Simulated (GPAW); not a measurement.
**STM contrast on O/Al(110)**

The cell holds 6 atoms: 5 Al and 1 O. Cell: a = 4.050 Å, b = 2.864 Å, c = 24.228 Å, α = 90.0°, β = 90.0°, γ = 90.0°. Vacuum lies along c.

* method: GPAW, PAW setups; slab in vacuum (and 1 further level or step)
* program: GPAW 26.7.0
* settings of one run: mode pw, cutoff 500 eV, PBE, k mesh (8, 11), fermi-dirac smearing, smearing width 0.1 eV, nbands 200, dipole on, probe 6.8 Å, height 3.5 Å, STM (-1.5, 2) V
* cost: 3 runs, 24 min in all on 1 thread of Arm Neoverse V2, shared host (the runs of this entry)
* notes: The images are of Tersoff-Hamann type: an s-wave tip, no tip-sample forces, heights closer than in a microscope. The in-plane lattice was kept as typed, which isn’t the functional’s own and leaves some strain; spin-orbit coupling and temperature are left out.
* work function, upper and lower face: 3.829 and 3.897 eV
* dipole along the normal: 0.00436 e Å
* corrugation at -1.5 V: 0.367 Å
* corrugation at 2 V: 0.447 Å

The corrugation at constant current is largest at 2 V, where the tip height varies by 0.45 Å over the cell. Negative sample bias images filled states, positive bias empty ones. The two faces differ by 0.068 eV, the step that the slab's dipole makes (e p/(ε0 A) gives 0.068 eV), so the dipole layer is needed.

[Hosts, paths, dates, database ids (printed as entryN), source tags and the programs' standing remarks are cut or masked in the printed files.]
